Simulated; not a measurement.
## Au(111) / 5.25 Å vacuum / Au(111) under bias

How far does the current of Au(111) / 5.25 Å vacuum / Au(111) stay linear?

Program: an electronic-structure code. Level of theory: plane-wave DFT, PBE, PAW files; density and current solved under bias between two reservoirs (Landauer), atoms on ideal sites. Results are calculated unless marked as measured.

**1. Set-up**

The cell holds 22 atoms: 22 Au. Cell: a = 2.884 Å, b = 2.884 Å, c = 66.342 Å, α = 90.0°, β = 90.0°, γ = 120.0°. It derives from Au. Regions: left lead, 11 atoms (11 Au); right lead, 11 atoms (11 Au). Vacuum lies along c.

**2. The bias sweep**

The density is solved on a 8×8 mesh with one point along the slab's normal, since vacuum closes the cell; the transmission takes a finer 18×18 mesh, because tunnelling weighs small parts of the zone. The current is taken at 300 K, and the energy step of 0.036 eV resolves that Fermi function; the density is filled with the wider smearing of 0.1 eV, which the coarser mesh needs. The outer part of each lead acts as a reservoir.

Contents of input.yaml:

```yaml
crystal:
  lattice:
    - [2.8837582304, 0.0, 0.0]
    - [-1.4418791152, 2.4974078859, 0.0]
    - [0.0, 0.0, 66.3415747065]
  atoms:
    - { symbol: Au, position: [0.0, 0.0, 0.1055145289] }
    - { symbol: Au, position: [0.3333333333, 0.6666666667, 0.1410062812] }
    - { symbol: Au, position: [0.6666666667, 0.3333333333, 0.1764980334] }
    - { symbol: Au, position: [0.0, 0.0, 0.2119897857] }
    - { symbol: Au, position: [0.3333333333, 0.6666666667, 0.247481538] }
    - { symbol: Au, position: [0.6666666667, 0.3333333333, 0.2829732903] }
    - { symbol: Au, position: [0.0, 0.0, 0.3184650426] }
    - { symbol: Au, position: [0.3333333333, 0.6666666667, 0.3539567948] }
    - { symbol: Au, position: [0.6666666667, 0.3333333333, 0.3894485471] }
    - { symbol: Au, position: [0.0, 0.0, 0.4249402994] }
    - { symbol: Au, position: [0.3333333333, 0.6666666667, 0.4604320517] }
    - { symbol: Au, position: [0.0, 0.0, 0.5395679483] }
    - { symbol: Au, position: [0.3333333333, 0.6666666667, 0.5750597006] }
    - { symbol: Au, position: [0.6666666667, 0.3333333333, 0.6105514529] }
    - { symbol: Au, position: [0.0, 0.0, 0.6460432052] }
    - { symbol: Au, position: [0.3333333333, 0.6666666667, 0.6815349574] }
    - { symbol: Au, position: [0.6666666667, 0.3333333333, 0.7170267097] }
    - { symbol: Au, position: [0.0, 0.0, 0.752518462] }
    - { symbol: Au, position: [0.3333333333, 0.6666666667, 0.7880102143] }
    - { symbol: Au, position: [0.6666666667, 0.3333333333, 0.8235019666] }
    - { symbol: Au, position: [0.0, 0.0, 0.8589937188] }
    - { symbol: Au, position: [0.3333333333, 0.6666666667, 0.8944854711] }
kpoints:
  mp_grid: { grid: [8, 8, 1] }
hamiltonian:
  xc: pbe
scf:
  occupations: { method: fermi_dirac, width: 0.1 }
  max_iter: 80
output:
  current_voltage:
    leads: [[4, 5], [15, 16]]
    bias: [0.3, 0.6, 1.0, 1.5, 2.0]
    kmesh: [18, 18]
    de: 0.036
    electrode_ends: [10, 11]
  write_potential: true
  write_density: true
  volumetric_format: npy
  elf: true
```

On the command line:

```sh
> dft run input.yaml --threads 4 --pin off --max-ram 15360MiB --backend cpu --events-out ev --progress --plain --runs-dir out
```

Numbers of over 12 decimals in the logs are rounded to 6 here.

Log:

```text
Engine: dft, aarch64-unknown-linux-gnu
Pseudopotentials: kind: paw
Pseudopotential: Au, paw, valence charge 19, recommended cutoff 420 eV (normal), Au.paw
Functional definition: PBE
  parameter kappa = 0.804
  parameter beta = 0.066725
  exchange = pbe_x(kappa = kappa, mu = beta*pi^2/3)
  correlation = pbe_c(beta = beta)
Crystal: 22 atoms, lattice volume = 477.787 Å³
Basis set: ecut = 420 eV, 9317 PW (Γ)
Bands: 251, of which v1, the nominal top of the filled ones, is band 209 counted from 1 (208 counted from 0)
Symmetry: 12 space group operations
Space group: P-3m1 (ITA 164), of the structure as read, at distance tolerance 7.8e-5 Å
k-points: 10 of 64
Non-local potential: Au, projectors of the file, l = 0: 3, l = 1: 2, l = 2: 2, l = 3: 1
PAW form: soft (Blöchl's): semilocal exchange-correlation on the pseudo side does not see the compensation charge
PAW one-centre angular grid: Au, 590 points (default); XC on 64 Gauss nodes
Initial density: superposition of atomic densities (neutral atoms: chi_scale 0, normalization atom), corrected by the library's trained network
Initial wavefunctions: pseudopotential atomic-orbital guess
Functional: x = pbe(κ = 0.804, μ = 0.219515), c = pbe(β = 0.066725)
SCF iter   1: F=—  HF=-289283.340985 eV  |F-HF|=—  |Δ(HF+E_count)|=         —  Δρ=3.93e-3  dr2=5.61e0  ethr=1.77e-3  ⟨swp⟩=5.8  Hψ=9160  notcnv=0  defer=159
preconditioner: auto → LDOS  [metal: Δε(μ)=0.143 eV  Ē_g=10.244 eV  σ=0.100 eV  W_gap=0.33  n_scr=170 (ndim 8)  ℏωp=26.4 eV  f_vac=0.202  D(μ)=9.10/eV (n_scr^D=38)  β→1.0]
SCF iter   2: F=—  HF=-289283.293951 eV  |F-HF|=—  |Δ(HF+E_count)|=   4.70e-2  Δρ=3.06e-3  dr2=3.20e-1  ethr=1.34e-3  ⟨swp⟩=1.7  Hψ=2930  notcnv=0  defer=192
SCF iter   3: F=—  HF=-289283.260221 eV  |F-HF|=—  |Δ(HF+E_count)|=   3.37e-2  Δρ=5.59e-4  dr2=1.12e-2  ethr=7.65e-5  ⟨swp⟩=2.0  Hψ=3188  notcnv=0  defer=201
SCF iter   4: F=—  HF=-289283.260239 eV  |F-HF|=—  |Δ(HF+E_count)|=   1.83e-5  Δρ=2.26e-4  dr2=6.71e-4  ethr=2.67e-6  ⟨swp⟩=2.0  Hψ=3474  notcnv=0  defer=201
SCF iter   5: F=—  HF=-289283.260150 eV  |F-HF|=—  |Δ(HF+E_count)|=   8.89e-5  Δρ=8.36e-5  dr2=1.27e-4  ethr=1.60e-7  ⟨swp⟩=2.8  Hψ=4246  notcnv=0  defer=201
SCF iter   6: F=—  HF=-289283.260174 eV  |F-HF|=—  |Δ(HF+E_count)|=   2.39e-5  Δρ=3.22e-5  dr2=1.24e-5  ethr=3.03e-8  ⟨swp⟩=2.2  Hψ=3543  notcnv=0  defer=201
SCF iter   7: F=—  HF=-289283.260501 eV  |F-HF|=—  |Δ(HF+E_count)|=   3.27e-4  Δρ=8.95e-6  dr2=6.73e-7  ethr=2.96e-9  ⟨swp⟩=2.1  Hψ=3651  notcnv=0  defer=194
SCF iter   8: F=-289283.260501 eV  HF=-289283.260501 eV  |F-HF|=5.60e-8  |Δ(HF+E_count)|=   7.13e-8  Δρ=2.82e-6  dr2=7.83e-8  ethr=2.39e-11  ⟨swp⟩=15.2  Hψ=12586  notcnv=0
SCF 1 converged in 8 iterations: F = -289283.260501 eV  dr2 = 7.83e-8
  greatest PAW one-centre occupation: 1.000 electrons in one spin orbital (limit 2), on the Au atom at site 18 (counted from 0), in its partial waves of l = 0
bias +0 V, iteration  1: dr2 9.68e-2 eV, mean Fermi level 15.0954 eV
bias +0 V, iteration  2: dr2 3.51e-3 eV, mean Fermi level 15.0878 eV
bias +0 V, iteration  3: dr2 2.97e-4 eV, mean Fermi level 15.0932 eV
bias +0 V, iteration  4: dr2 1.50e-5 eV, mean Fermi level 15.0920 eV
bias +0 V, iteration  5: dr2 7.40e-7 eV, mean Fermi level 15.0924 eV
bias +0 V, iteration  6: dr2 9.11e-8 eV, mean Fermi level 15.0925 eV
bias +0.3 V, iteration  1: dr2 3.99e1 eV, mean Fermi level 15.1029 eV
bias +0.3 V, iteration  2: dr2 4.56e0 eV, mean Fermi level 15.0925 eV
bias +0.3 V, iteration  3: dr2 8.55e-2 eV, mean Fermi level 15.0931 eV
bias +0.3 V, iteration  4: dr2 4.21e-4 eV, mean Fermi level 15.0932 eV
bias +0.3 V, iteration  5: dr2 1.27e-5 eV, mean Fermi level 15.0928 eV
bias +0.3 V, iteration  6: dr2 1.81e-6 eV, mean Fermi level 15.0929 eV
bias +0.3 V, iteration  7: dr2 1.70e-7 eV, mean Fermi level 15.0929 eV
bias +0.3 V, iteration  8: dr2 1.03e-8 eV, mean Fermi level 15.0929 eV
bias +0.6 V, iteration  1: dr2 5.85e-4 eV, mean Fermi level 15.0927 eV
bias +0.6 V, iteration  2: dr2 4.56e-5 eV, mean Fermi level 15.0924 eV
bias +0.6 V, iteration  3: dr2 1.15e-5 eV, mean Fermi level 15.0922 eV
bias +0.6 V, iteration  4: dr2 8.15e-7 eV, mean Fermi level 15.0922 eV
bias +0.6 V, iteration  5: dr2 2.31e-8 eV, mean Fermi level 15.0921 eV
bias +1 V, iteration  1: dr2 1.02e-2 eV, mean Fermi level 15.0902 eV
bias +1 V, iteration  2: dr2 2.76e-4 eV, mean Fermi level 15.0898 eV
bias +1 V, iteration  3: dr2 3.78e-4 eV, mean Fermi level 15.0894 eV
bias +1 V, iteration  4: dr2 8.42e-6 eV, mean Fermi level 15.0894 eV
bias +1 V, iteration  5: dr2 1.23e-6 eV, mean Fermi level 15.0893 eV
bias +1 V, iteration  6: dr2 5.57e-8 eV, mean Fermi level 15.0893 eV
bias +1.5 V, iteration  1: dr2 4.16e-4 eV, mean Fermi level 15.0878 eV
bias +1.5 V, iteration  2: dr2 3.19e-4 eV, mean Fermi level 15.0876 eV
bias +1.5 V, iteration  3: dr2 6.93e-5 eV, mean Fermi level 15.0875 eV
bias +1.5 V, iteration  4: dr2 4.42e-6 eV, mean Fermi level 15.0875 eV
bias +1.5 V, iteration  5: dr2 4.59e-7 eV, mean Fermi level 15.0875 eV
bias +1.5 V, iteration  6: dr2 5.32e-7 eV, mean Fermi level 15.0875 eV
bias +1.5 V, iteration  7: dr2 4.31e-8 eV, mean Fermi level 15.0875 eV
bias +2 V, iteration  1: dr2 1.74e-2 eV, mean Fermi level 15.0879 eV
bias +2 V, iteration  2: dr2 9.21e-4 eV, mean Fermi level 15.0880 eV
bias +2 V, iteration  3: dr2 4.74e-4 eV, mean Fermi level 15.0880 eV
bias +2 V, iteration  4: dr2 5.70e-5 eV, mean Fermi level 15.0879 eV
bias +2 V, iteration  5: dr2 3.97e-5 eV, mean Fermi level 15.0879 eV
bias +2 V, iteration  6: dr2 1.99e-6 eV, mean Fermi level 15.0880 eV
bias +2 V, iteration  7: dr2 1.60e-6 eV, mean Fermi level 15.0880 eV
bias +2 V, iteration  8: dr2 1.46e-7 eV, mean Fermi level 15.0880 eV
bias +2 V, iteration  9: dr2 5.60e-8 eV, mean Fermi level 15.0880 eV
transmission: 132 of 1295 steps passed
transmission: 260 of 1295 steps passed
[...]
transmission: 1369 of 1369 steps passed
WARN: The output density's exchange-correlation potential varies sharply where the density is thin. Do not read a vacuum level from v_tot or v_xc, or from such a field of the output density. On a cell that repeats whose density bears no net charge and no dipole along the vacuum's axis use v_es (v_loc + v_h of the components); under efield.dipole_correction with no amplitude use v_es + v_field, which holds any externa [...]
SCF converged after 8 iterations
Free energy (F): -289283.260501 eV
Harris-Foulkes:  -289283.260501 eV  (|F-HF|=5.60e-8)
Internal energy: -289282.975435 eV  (E = F + TS)
E sigma→0 (E₀):  -289283.117968 eV
Entropy (-TS):   -0.285065 eV (-12.958 meV/atom)
Fermi energy:    15.082050 eV
--- Per-component energies (eV) ---
  E_band       = -6847.903774
  E_kinetic    = 13312.262144
  E_local      = -651748.242132  (includes V_loc(G=0)·N_el)
  E_nonlocal   = 1633.762014
  E_hartree    = 321983.332116
  E_xc         = -5017.900539
  E_vxc        = -6057.430588  (∫ρ·V_xc dr)
  E_paw        = -213548.552089  (= ΣΔE_a)
  E_vpaw       = -7954.939892  (= ΣTr[D̂ρ^β])
  E_aug_tail   = 0.032629  (compensation charges beyond the density's cutoff)
  E_ewald      = 244102.330422
  E_smearing   = -0.285065  (= −TS)
  E_closure    = -0.000000  (closes the sum)
  Σ components = -289283.260501   (vs F -289283.260501, Δ=0.00e0)
--- Band table (eV; the first three rows and the last of 10) ---
  k-point 0: bands = [... 205 lower, 12.8770, 12.8770, 12.8770, 13.0240, 13.0240, 13.0240, 13.0240, 13.1004, ... 38 higher]
  k-point 1: bands = [... 205 lower, 12.8950, 12.8967, 12.8968, 13.0485, 13.0485, 13.1302, 13.1302, 13.3494, ... 38 higher]
  k-point 2: bands = [... 205 lower, 13.0807, 13.0962, 13.0963, 13.1917, 13.1918, 13.6988, 13.7271, 14.4238, ... 38 higher]
  k-point 9: bands = [... 205 lower, 17.2104, 17.4517, 17.4544, 17.5245, 17.5284, 17.8687, 17.8759, 17.9604, ... 38 higher]
--- Current–voltage curve ---
  leads      : [4, 5] from 7.00 to 30.55 and [15, 16] from 35.80 to 59.34 Å, reservoirs outside 21.98 and 44.36
  electrodes : end at 30.55 and 35.80 Å
  density    : 271 bands, filled at a thermal energy of 1.000e-1 eV; current at 300 K
  bias (V)   current (A)   every other point   every other energy   edges, levels   drop (V)   electrons moved   misfit (meV)   iterations
        +0      0.0000e0            0.0000e0             0.0000e0        0.0000e0     +0.000            0.00e0           47.6   6
      +0.3     4.2824e-7           4.9224e-7            4.2821e-7      1.3412e-13     +0.295           4.33e-3           48.0   8
      +0.6     7.8221e-7           9.0837e-7            7.8218e-7      2.7248e-13     +0.589           8.70e-3           48.6   5
        +1     1.1905e-6           1.1754e-6            1.1905e-6      8.6038e-13     +0.976           1.39e-2           49.7   6
      +1.5     1.6410e-6           1.5444e-6            1.6410e-6      3.9958e-11     +1.467           2.07e-2           50.7   7
        +2     2.0117e-6           2.0413e-6            2.0116e-6      6.1926e-11     +1.964           2.85e-2           49.8   9
  At 0 V the conductance is 1.4728e-6 S, 2.0451e13 S/m².
```

Wall time 11 min (4 threads of Arm Neoverse V2, shared host); peak memory 4.1 GiB; 39 min of CPU time.

This step gave:

```yaml
free_energy: -289283.2605 eV
energy_at_zero_smearing: -289283.1180 eV
fermi_energy: 15.08 eV
conductance_at_0_v: 2.05e13 S/m²
conductance_at_0_v_per_cell: 0.01901 G₀
current_at_0p3_v: 4.28e-7 A
voltage_drop_at_0p3_v: 0.2950 V
current_at_0p6_v: 7.82e-7 A
voltage_drop_at_0p6_v: 0.5891 V
current_at_1_v: 1.19e-6 A
voltage_drop_at_1_v: 0.9765 V
current_at_1p5_v: 1.64e-6 A
voltage_drop_at_1p5_v: 1.467 V
current_at_2_v: 2.01e-6 A
voltage_drop_at_2_v: 1.964 V
cell_area: 7.202 Å²
```

Cell area 7.202 Å². Current through one cell, I against bias:

```csv
bias (V),"current through one cell, I (μA)"
0.000,0
0.300,0.428
0.600,0.782
1.000,1.19
1.500,1.64
2.000,2.01
```

Curves for up to five of the biases; the window between the two Fermi levels is ±V/2. Table of transmission per spin, zone mean by energy, zero at the mean Fermi level; read off at these points:

```csv
energy (eV),0 V,0.3 V,0.6 V,1.5 V,2 V
-1.26,-,-,-,-,0.0123
-1.15,-,-,-,-,0.0127
-1.04,-,-,-,0.00976,0.0126
-0.97,-,-,-,0.00987,0.0117
-0.86,-,-,-,0.0105,0.0110
-0.76,-,-,-,0.0112,0.0111
-0.65,-,-,-,0.0118,0.0103
-0.54,-,-,0.0129,0.0123,0.0111
-0.47,-,-,0.0136,0.0123,0.0112
-0.36,-,0.0147,0.0146,0.0122,0.0108
-0.25,0.0159,0.0158,0.0157,0.0127,0.0115
-0.14,0.0171,0.0171,0.0167,0.0122,0.0123
-0.04,0.0185,0.0184,0.0171,0.0132,0.0132
0.00,0.0190,0.0188,0.0161,0.0135,0.0134
0.04,0.0195,0.0192,0.0165,0.0139,0.0138
0.14,0.0210,0.0180,0.0177,0.0150,0.0149
0.22,0.0217,0.0189,0.0181,0.0158,0.0151
0.25,0.0213,0.0194,0.0173,0.0162,0.0137
0.36,-,0.0205,0.0175,0.0174,0.0132
0.47,-,-,0.0189,0.0181,0.0142
0.54,-,-,0.0200,0.0147,0.0149
0.65,-,-,-,0.0158,0.0136
0.76,-,-,-,0.0171,0.0146
0.86,-,-,-,0.0178,0.0158
0.97,-,-,-,0.0167,0.0172
1.04,-,-,-,0.0176,0.0184
1.15,-,-,-,-,0.0197
1.26,-,-,-,-,0.0193
```

Table of open channels of the leads at 0 V, zone mean by energy, zero at the Fermi level:

```csv
energy (eV),channels left,channels right
-0.288,0.769,0.769
-0.252,0.806,0.806
-0.216,0.806,0.806
-0.180,0.806,0.806
-0.144,0.806,0.806
-0.108,0.806,0.806
-0.072,0.806,0.806
-0.036,0.806,0.806
0.000,0.806,0.806
0.036,0.806,0.806
0.072,0.806,0.806
0.108,0.806,0.806
0.144,0.806,0.806
0.180,0.806,0.806
0.216,0.806,0.806
0.252,0.806,0.806
0.288,0.806,0.806
```

Hartree potential energy less that at 0 V, planar mean against z:

```csv
z (Å),0.3 V (eV),0.6 V (eV),1 V (eV),1.5 V (eV),2 V (eV)
0.0,-0.00373,-0.00614,-0.0098,-0.0103,-0.00994
2.5,0.0649,0.131,0.217,0.330,0.444
5.0,0.132,0.262,0.436,0.656,0.879
7.5,0.149,0.297,0.492,0.738,0.987
10.0,0.150,0.299,0.495,0.742,0.992
12.5,0.149,0.298,0.493,0.740,0.989
15.0,0.149,0.296,0.490,0.736,0.985
17.5,0.148,0.294,0.486,0.730,0.979
20.0,0.147,0.293,0.484,0.728,0.977
22.5,0.148,0.294,0.486,0.731,0.979
25.0,0.148,0.295,0.488,0.732,0.979
27.5,0.149,0.297,0.492,0.737,0.985
30.0,0.144,0.290,0.479,0.716,0.957
32.5,0.0735,0.155,0.266,0.389,0.519
35.0,-0.140,-0.278,-0.446,-0.666,-0.909
37.5,-0.147,-0.293,-0.481,-0.720,-0.970
40.0,-0.147,-0.294,-0.486,-0.730,-0.980
42.5,-0.147,-0.295,-0.489,-0.735,-0.984
45.0,-0.148,-0.296,-0.493,-0.740,-0.988
47.5,-0.148,-0.296,-0.494,-0.742,-0.990
50.0,-0.148,-0.298,-0.497,-0.747,-0.996
52.5,-0.149,-0.299,-0.500,-0.751,-1.00
55.0,-0.149,-0.299,-0.500,-0.751,-1.000
57.5,-0.149,-0.299,-0.500,-0.750,-0.999
60.0,-0.148,-0.297,-0.497,-0.746,-0.995
62.5,-0.108,-0.214,-0.354,-0.530,-0.703
65.0,-0.0404,-0.0792,-0.131,-0.193,-0.253
```

Electrostatic potential energy in the ca plane at fractional y = 0.667, with atoms of Au within 0.2 Å of it. With pseudopotentials it is smooth inside the atoms' cores, unlike the true potential.

Values in eV, 5 rows by 16 columns, each cell a mean:
```
 12  -1   6  16  14  14  -6  11   0   4  16  14  19  20  20  20
 14   6  10  10   2  14   3  14   7   9  11   2  17  20  20  20
 17  16  16 -11 -29  12  15  17  16  16  -8 -31  11  20  20  20
 18  17  16 -15 -32  10  16  18  17  16 -11 -33   9  20  20  20
 15  10  13   3 -10  14   9  15  11  12   6 -11  16  20  20  20
```
Columns run along c (16.0 Å, from fractional 0.73 to 0.97 of the cell; values clipped at the 3rd and 97th percentile), rows up along a (2.9 Å). Atoms in or near the plane, at fractional coordinates: Au at (0.79, 0.33), Au at (0.89, 0.33).

Valence density in the ca plane at fractional y = 0.667, with atoms of Au within 0.2 Å of it. It is the smooth field of the valence electrons, not physical close to the nuclei.

Ten steps, logarithmic in the rise over the least value, from '0' (0 e/Å³) to '9' (13 e/Å³), each cell a mean:
```
32235542222222223554223455321222210000000000
32245542222222224554323455321222210000000000
22234432234543223443222343222355421000000000
21122222257875322222112222223688631000000000
11112222368997422221111122125899852000000000
11112212369997421221111122125899852000000000
21122222257886322222111222224688741000000000
22233432234553223443222343222455421000000000
```
Columns run along c (16.0 Å, from fractional 0.73 to 0.97 of the cell), rows up along a (2.9 Å). Atoms in or near the plane, at fractional coordinates: Au at (0.79, 0.33), Au at (0.89, 0.33).

ELF in the ca plane at fractional y = 0.667, with atoms of Au within 0.2 Å of it. It is the smooth field of the valence electrons, not physical close to the nuclei.

Values, 5 rows by 16 columns, each cell a mean:
```
0.24 0.36 0.31 0.20 0.21 0.22 0.40 0.25 0.35 0.33 0.19 0.23 0.16 0.04 0.00 0.00
0.22 0.31 0.27 0.26 0.33 0.22 0.33 0.22 0.30 0.27 0.25 0.34 0.21 0.05 0.01 0.00
0.15 0.19 0.20 0.43 0.58 0.24 0.21 0.15 0.19 0.20 0.41 0.59 0.31 0.09 0.01 0.00
0.13 0.17 0.20 0.46 0.63 0.25 0.20 0.14 0.17 0.19 0.44 0.64 0.33 0.09 0.01 0.00
0.20 0.26 0.24 0.32 0.42 0.22 0.28 0.20 0.26 0.24 0.30 0.44 0.24 0.07 0.01 0.00
```
Columns run along c (16.0 Å, from fractional 0.73 to 0.97 of the cell), rows up along a (2.9 Å). Atoms in or near the plane, at fractional coordinates: Au at (0.79, 0.33), Au at (0.89, 0.33).

The biased cycles converged, and the potential of a lead differs from one period to the next by at most 51 meV, more than the few hundredths of an eV wanted.

By hand: at 2 V the transmission averages 0.0130 per spin between −V/2 and V/2, so I ≈ G0 T V = 7.748×10⁻⁵ S × 0.0130 × 2 V = 2.0e-6 A, against 2.0e-6 A from the program's sum.

**3. Differences of the sweep**

This step: plane-wave DFT, PBE, PAW files; density and current solved under bias between two reservoirs (Landauer), differences of the sweep.

dI/dV by differences against bias:

```csv
bias (V),dI/dV by differences (G0 a cell)
0.150,0.0184
0.450,0.0152
0.800,0.0132
1.250,0.0116
1.750,0.00957
```

(Part 1 of 2 ends here.)

[Logs are printed without paths, hosts, clocks, repeated set-up lines and the standing remarks that a program may print on its own settings, such as how far it seeks lower states.]

[Hosts, paths, dates, database ids (printed as entryN), source tags and the programs' standing remarks are cut or masked in the printed files.]
